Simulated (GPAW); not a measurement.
# puckered GeS monolayer in an electric field

Wanted: the out-of-plane polarisability of puckered GeS monolayer.

Calculated with GPAW 26.7.0; GPAW, PAW setups; layer in a repeated cell with vacuum, relaxation of atoms and in-plane cell, in the first sound run; inputs show where later runs differ.

This is a report of a sequence of runs, with most program output left out.

### 1. The starting structure

The cell holds 4 atoms: 2 Ge and 2 S. Cell: a = 4.470 Å, b = 3.670 Å, c = 16.440 Å, α = 90.0°, β = 90.0°, γ = 90.0°. Vacuum lies along c.

### 2. Relaxing the atoms

Forces are removed first; all later runs use this geometry.

The input, run.py:

```python
import json
import numpy as np
from ase import Atoms
from ase.filters import FrechetCellFilter
from ase.optimize import BFGS
from gpaw import GPAW, PW

slab = Atoms(
    ['Ge', 'S', 'S', 'Ge'],
    positions=[
        [0.26820, 0.00000, 7.00000],
        [1.96680, 1.83500, 7.10000],
        [4.20180, 0.00000, 9.34000],
        [2.50320, 1.83500, 9.44000]],
    cell=[[4.47, 0.0, 0.0], [0.0, 3.67, 0.0], [0.0, 0.0, 16.44]],
    pbc=[True, True, True])

slab.calc = GPAW(mode=PW(600), xc='PBE', kpts={'size': (6, 8, 1), 'gamma': True},
                 occupations={'name': 'fermi-dirac', 'width': 0.05}, nbands='200%',
                 convergence={'density': 1e-05}, maxiter=200,
                 symmetry={'tolerance': 1e-3}, txt='slab.txt')
result = {}
# The in-plane cell is free; stress needs a cell that repeats along all three vectors
path = []
opt = BFGS(FrechetCellFilter(slab, mask=[1, 1, 0, 0, 0, 1]), maxstep=0.2)
opt.attach(lambda: path.append((slab.get_potential_energy(), slab.positions.tolist(), slab.get_forces().tolist())))
result['relaxed'] = bool(opt.run(fmax=0.02, steps=45))
result['path'] = path
result['cell'] = slab.cell.tolist()
print('in-plane lattice', slab.cell.cellpar().round(4)[[0, 1, 5]])
energy = slab.get_potential_energy()
fermi = slab.calc.get_fermi_level()
v = slab.calc.get_electrostatic_potential().mean((0, 1)) - fermi
n = slab.calc.get_pseudo_density().mean((0, 1))
L = slab.cell[2, 2]
z = np.arange(len(v)) * L / len(v)
low, high = slab.positions[:, 2].min(), slab.positions[:, 2].max()
below, above = np.interp([low - 4.8, high + 4.8], z, v)
slopes = [np.interp(x, z, np.gradient(v, z)) for x in (low - 4.8, high + 4.8)]
eps = np.array([[slab.calc.get_eigenvalues(k, s) for k in range(len(slab.calc.get_ibz_k_points()))]
                for s in range(slab.calc.get_number_of_spins())]) - fermi
top, bottom = eps[eps < 0].max(), eps[eps > 0].min()
dipole = slab.get_dipole_moment()[2]
print(f'energy {energy:.4f} eV, Fermi level {fermi:.4f} eV, dipole {dipole:.5f} e A')
print(f'potential 4.8 A off the faces, from the Fermi level: lower {below:.4f} eV, upper {above:.4f} eV')
print(f'slope of the potential there: lower {slopes[0]:.5f}, upper {slopes[1]:.5f} eV/A')
print(f'nearest levels on the mesh: {top:.4f} and {bottom:.4f} eV')
print('magnetic moment', round(slab.get_magnetic_moment(), 3))
result.update(energy=energy, fermi=fermi, dipole=dipole, below=below, above=above, slopes=slopes, edges=[top, bottom],
              z=z.tolist(), v=v.tolist(), n=n.tolist(), positions=slab.positions.tolist(),
              forces=slab.get_forces(apply_constraint=False).tolist(), moments=slab.get_magnetic_moments().tolist())
json.dump(result, open('result.json', 'w'))
```

The run is started by

```bash
> OMP_NUM_THREADS=1 OPENBLAS_NUM_THREADS=1 python run.py
```

Wall time 5.8 min (1 thread of Arm Neoverse V2, shared host); peak memory 0.41 GiB.

This step gave:

```yaml
dipole_along_the_normal: 0.001031 e·Å
levels_nearest_the_fermi_level_on_the_mesh: -0.8927, 0.8673 eV from the Fermi level
```

Table of electrostatic potential energy of an electron (without an applied field's), less the Fermi level, planar mean by z:

```csv
z (Å),"electrostatic potential energy of an electron (without an applied field's), less the Fermi level, planar mean (eV)"
0.0,4.20
0.5,4.20
1.0,4.20
1.5,4.20
2.0,4.20
2.5,4.20
3.0,4.20
3.5,4.20
4.0,4.19
4.5,4.17
5.0,4.06
5.5,3.60
6.0,1.66
6.5,-5.87
7.0,-19.1
7.5,-8.89
8.0,0.258
8.5,-0.244
9.0,-10.8
9.5,-18.2
10.0,-4.45
10.5,2.05
11.0,3.70
11.5,4.08
12.0,4.17
12.5,4.19
13.0,4.20
13.5,4.20
14.0,4.20
14.5,4.20
15.0,4.20
15.5,4.20
16.0,4.20
```

The pseudo valence density, planar mean oscillates, so the rows of the table below give means over windows of 0.86 Å about each position, cut where the curve ends. Its maxima inside the range that stand out by 2 % of the span (Å: e/Å³): 6.51: 0.316, 7.36: 0.367, 9.08: 0.367, 9.93: 0.316. Its minima: 7.02: 0.217, 8.22: 0.177, 9.42: 0.217.

The pseudo valence density, planar mean by z; means over each step:

z (Å), pseudo valence density, planar mean (e/Å³) and a bar:
```
     3.01      0.000 
     3.87      0.000 
     4.73      0.004 
     5.59      0.047 #####
     6.45      0.247 ########################
     7.31      0.299 ##############################
     8.17      0.209 #####################
     9.03      0.303 ##############################
     9.89      0.257 #########################
    10.75      0.062 ######
    11.61      0.005 #
    12.47      0.000 
    13.33      0.000
```

The relaxation lowered the energy of the cell by 0.0147 eV (energies extrapolated to zero smearing; the optimiser's log prints free energies). The largest force left on a free atom is 0.018 eV/Å.

### 3. The slab's potential

The work function is the vacuum plateau of the electrostatic potential less the Fermi level; a dipole layer lets the two faces have plateaus of their own.

This step: GPAW, PAW setups; slab in vacuum (GPAW 26.7.0).

The cell differs from the one that the last finished run ended in (c 16.440 → 16.560 Å).

Changes to run.py since step 2:

```diff
@@ -3,4 +3,2 @@
 from ase import Atoms
-from ase.filters import FrechetCellFilter
-from ase.optimize import BFGS
 from gpaw import GPAW, PW
@@ -10,22 +8,15 @@
     positions=[
-        [0.26820, 0.00000, 7.00000],
-        [1.96680, 1.83500, 7.10000],
-        [4.20180, 0.00000, 9.34000],
-        [2.50320, 1.83500, 9.44000]],
-    cell=[[4.47, 0.0, 0.0], [0.0, 3.67, 0.0], [0.0, 0.0, 16.44]],
-    pbc=[True, True, True])
+        [0.28210, 0.00000, 7.00000],
+        [1.93072, 1.83303, 7.20259],
+        [4.14356, 0.00000, 9.35780],
+        [2.49495, 1.83303, 9.56041]],
+    cell=[[4.42568, 0.0, 0.0], [-0.0, 3.66606, 0.0], [0.0, 0.0, 16.5604]],
+    pbc=[True, True, False])
 
-slab.calc = GPAW(mode=PW(600), xc='PBE', kpts={'size': (6, 8, 1), 'gamma': True},
+slab.calc = GPAW(mode=PW(400), xc='PBE', kpts={'size': (6, 8, 1), 'gamma': True},
                  occupations={'name': 'fermi-dirac', 'width': 0.05}, nbands='200%',
                  convergence={'density': 1e-05}, maxiter=200,
+                 poissonsolver={'dipolelayer': 'xy'},
                  symmetry={'tolerance': 1e-3}, txt='slab.txt')
 result = {}
-# The in-plane cell is free; stress needs a cell that repeats along all three vectors
-path = []
-opt = BFGS(FrechetCellFilter(slab, mask=[1, 1, 0, 0, 0, 1]), maxstep=0.2)
-opt.attach(lambda: path.append((slab.get_potential_energy(), slab.positions.tolist(), slab.get_forces().tolist())))
-result['relaxed'] = bool(opt.run(fmax=0.02, steps=45))
-result['path'] = path
-result['cell'] = slab.cell.tolist()
-print('in-plane lattice', slab.cell.cellpar().round(4)[[0, 1, 5]])
 energy = slab.get_potential_energy()
```

Elapsed: 29 s, on 1 thread; peak memory 0.22 GiB.

Numbers from this step:

* dipole along the normal: 0.001035 e·Å
* levels nearest the Fermi level on the mesh: -0.8919, 0.8691 eV from the Fermi level
* upper work function: 4.202 eV
* lower work function: 4.202 eV
* upper ionisation energy: 5.094 eV

Electrostatic potential energy of an electron (without an applied field's), less the Fermi level, planar mean against z:

```csv
z (Å),"electrostatic potential energy of an electron (without an applied field's), less the Fermi level, planar mean (eV)"
0.0,4.20
0.5,4.20
1.0,4.20
1.5,4.20
2.0,4.20
2.5,4.20
3.0,4.20
3.5,4.20
4.0,4.20
4.5,4.17
5.0,4.09
5.5,3.70
6.0,2.07
6.5,-4.45
7.0,-18.1
7.5,-10.8
8.0,-0.259
8.5,0.270
9.0,-8.85
9.5,-19.0
10.0,-5.91
10.5,1.64
11.0,3.60
11.5,4.06
12.0,4.17
12.5,4.19
13.0,4.20
13.5,4.20
14.0,4.20
14.5,4.20
15.0,4.20
15.5,4.20
16.0,4.20
```

Pseudo valence density, planar mean against z:

```csv
z (Å),"pseudo valence density, planar mean (e/Å³)"
0.00,-3.7e-6
0.41,-3.6e-6
0.83,-3.3e-6
1.24,-2.7e-6
1.86,2.4e-6
2.28,2.9e-6
2.69,6.3e-6
3.11,2.0e-5
3.52,6.9e-5
3.93,2.4e-4
4.35,7.9e-4
4.76,0.00269
5.38,0.0167
5.80,0.0547
6.21,0.165
6.62,0.323
7.04,0.213
7.45,0.370
7.87,0.251
8.49,0.196
8.90,0.329
9.32,0.289
9.73,0.273
10.14,0.261
10.56,0.0963
10.97,0.0304
11.59,0.00495
12.01,0.00148
12.42,4.4e-4
12.83,1.3e-4
13.25,4.2e-5
13.66,1.3e-5
14.08,3.4e-6
14.49,0
15.11,2.7e-6
15.53,3.2e-6
15.94,3.6e-6
16.35,3.8e-6
```

The layer is gapped, so the Fermi level lies somewhere inside the gap, set by smearing and numerics, and these work functions are no property of the material; the band edges below the vacuum level are. The potential is flat to 2.6e-4 eV/Å where it is read, so the vacuum is wide enough.

### 4. Field on

A uniform field along the normal polarises the slab; the atoms stay fixed, so this is the electronic response alone.

Changes to run.py since step 3:

```diff
@@ -4,2 +4,3 @@
 from gpaw import GPAW, PW
+from gpaw.external import ConstantElectricField
 
@@ -19,2 +20,3 @@
                  poissonsolver={'dipolelayer': 'xy'},
+                 external=ConstantElectricField(-0.2, [0, 0, 1]),
                  symmetry={'tolerance': 1e-3}, txt='slab.txt')
```

Run time: 35 s. Hardware: 1 thread; peak memory 0.24 GiB.

This step gave:

* dipole along the normal: -0.08706 e·Å
* levels nearest the Fermi level on the mesh: -0.8926, 0.8680 eV from the Fermi level
* potential below the slab, the applied field's own ramp left out: 3.719 eV from the Fermi level
* potential above the slab, the applied field's own ramp left out: 4.690 eV from the Fermi level

Table of electrostatic potential energy of an electron (without an applied field's), less the Fermi level, planar mean by z:

```csv
z (Å),"electrostatic potential energy of an electron (without an applied field's), less the Fermi level, planar mean (eV)"
0,4.20
1,3.72
2,3.72
3,3.72
4,3.71
5,3.61
6,1.65
7,-18.4
8,-0.314
9,-8.72
10,-5.59
11,4.06
12,4.65
13,4.69
14,4.69
15,4.69
16,4.69
```

Force by atom:

```csv
atom,x (eV/Å),y (eV/Å),z (eV/Å),size
Ge1,0.0028,0.0000,-0.0322,0.0323
S2,0.0086,0.0000,0.0592,0.0599
S3,-0.0247,0.0000,0.0363,0.0439
Ge4,0.0128,0.0000,-0.0630,0.0643
```

The dipole is now -0.0871 e Å, against 0.0010 in the run without a field.

### 5. In a field

Changes to run.py since step 4:

```diff
@@ -20,3 +20,3 @@
                  poissonsolver={'dipolelayer': 'xy'},
-                 external=ConstantElectricField(-0.2, [0, 0, 1]),
+                 external=ConstantElectricField(-0.1, [0, 0, 1]),
                  symmetry={'tolerance': 1e-3}, txt='slab.txt')
```

Wall time 35 s (1 thread); peak memory 0.24 GiB.

This step gave:

* dipole along the normal: -0.04352 e·Å
* levels nearest the Fermi level on the mesh: -0.8924, 0.8685 eV from the Fermi level
* potential below the slab, the applied field's own ramp left out: 3.960 eV from the Fermi level
* potential above the slab, the applied field's own ramp left out: 4.445 eV from the Fermi level

Table of electrostatic potential energy of an electron (without an applied field's), less the Fermi level, planar mean by z:

```csv
z (Å),"electrostatic potential energy of an electron (without an applied field's), less the Fermi level, planar mean (eV)"
0.0,4.20
0.5,3.96
1.0,3.96
1.5,3.96
2.0,3.96
2.5,3.96
3.0,3.96
3.5,3.96
4.0,3.95
4.5,3.93
5.0,3.85
5.5,3.47
6.0,1.86
6.5,-4.62
7.0,-18.2
7.5,-10.9
8.0,-0.286
8.5,0.291
9.0,-8.79
9.5,-18.9
10.0,-5.75
10.5,1.84
11.0,3.83
11.5,4.30
12.0,4.41
12.5,4.44
13.0,4.44
13.5,4.44
14.0,4.44
14.5,4.44
15.0,4.45
15.5,4.45
16.0,4.45
```

The dipole is now -0.0435 e Å, against 0.0010 in the run without a field.

### 6. Field on

Changes to run.py since step 5:

```diff
@@ -20,3 +20,3 @@
                  poissonsolver={'dipolelayer': 'xy'},
-                 external=ConstantElectricField(-0.1, [0, 0, 1]),
+                 external=ConstantElectricField(-0.05, [0, 0, 1]),
                  symmetry={'tolerance': 1e-3}, txt='slab.txt')
```

Run time: 35 s. Hardware: 1 thread; peak memory 0.24 GiB.

### 7. Field on

Changes to run.py since step 6:

```diff
@@ -20,3 +20,3 @@
                  poissonsolver={'dipolelayer': 'xy'},
-                 external=ConstantElectricField(-0.05, [0, 0, 1]),
+                 external=ConstantElectricField(0.05, [0, 0, 1]),
                  symmetry={'tolerance': 1e-3}, txt='slab.txt')
```

Run time: 37 s. Hardware: 1 thread; peak memory 0.24 GiB.

### 8. In a field

Changes to run.py since step 7:

```diff
@@ -20,3 +20,3 @@
                  poissonsolver={'dipolelayer': 'xy'},
-                 external=ConstantElectricField(0.05, [0, 0, 1]),
+                 external=ConstantElectricField(0.1, [0, 0, 1]),
                  symmetry={'tolerance': 1e-3}, txt='slab.txt')
```

Wall time 35 s (1 thread); peak memory 0.24 GiB.

The dipole is now 0.0435 e Å, against 0.0010 in the run without a field.

### 9. In a field

Changes to run.py since step 8:

```diff
@@ -20,3 +20,3 @@
                  poissonsolver={'dipolelayer': 'xy'},
-                 external=ConstantElectricField(0.1, [0, 0, 1]),
+                 external=ConstantElectricField(0.2, [0, 0, 1]),
                  symmetry={'tolerance': 1e-3}, txt='slab.txt')
```

Elapsed: 36 s, on 1 thread; peak memory 0.24 GiB.

The dipole is now 0.0871 e Å, against 0.0010 in the run without a field.

### 10. In a field

Changes to run.py since step 9:

```diff
@@ -20,3 +20,3 @@
                  poissonsolver={'dipolelayer': 'xy'},
-                 external=ConstantElectricField(0.2, [0, 0, 1]),
+                 external=ConstantElectricField(0.3, [0, 0, 1]),
                  symmetry={'tolerance': 1e-3}, txt='slab.txt')
```

It took 37 s on 1 thread; peak memory 0.24 GiB.

The dipole is now 0.131 e Å, against 0.0010 in the run without a field.

### 11. The series

The members are put on one axis.

This step: induced dipole against applied field (GPAW 26.7.0).

Dipole along the normal against field:

```csv
field (V/Å),dipole along the normal (e·Å)
-0.200,-0.0871
-0.100,-0.0435
-0.050,-0.0218
0.000,0.00103
0.050,0.0218
0.100,0.0435
0.200,0.0871
0.300,0.131
```

### 12. Outcome

```
work function, both faces (Fermi level placed in the gap by the smearing)        : 4.20 eV
ionisation energy from the upper face (highest filled level on the mesh)         : 5.09 eV
electron affinity from the upper face (lowest empty Kohn-Sham level on the mesh) : 3.33 eV
dipole along the normal                                                          : 0.0010 e Å, near the numerical noise
induced dipole per field                                                         : 0.435 e Å per V/Å
out-of-plane polarisability per area, α/(ε0 A)                                   : 4.86 Å
```

**Reading.** The field induces 0.435 e Å per V/Å, a polarisable thickness α/(ε0 A) of 4.86 Å beside 2.56 Å between the outermost nuclei. A perfect conductor would give the distance between its two image planes; a dielectric of thickness t gives t(1 - 1/ε). The levels nearest the Fermi level on the mesh lie 1.76 eV apart, so the slab is gapped there: the smearing puts the Fermi level inside the gap, and from either face the ionisation energy is the work function plus 0.89 eV. Both are Kohn-Sham levels on the mesh, and semilocal gaps are too small, so the affinity tends to come out too large and the ionisation energy too small. The induced dipole is linear in the field over this range. The small printed dipole stands for a step of -12 meV from the lower to the upper face, and the probes find -0.044 meV; values this small are near the numerical noise of both. The layer's cell and atoms come from the relaxation; spin-orbit coupling and temperature are left out.

[Logs are printed without paths, hosts, clocks, repeated set-up lines and the standing remarks that a program may print on its own settings, such as how far it seeks lower states.]

[Hosts, paths, dates, database ids (printed as entryN), source tags and the programs' standing remarks are cut or masked in the printed files.]
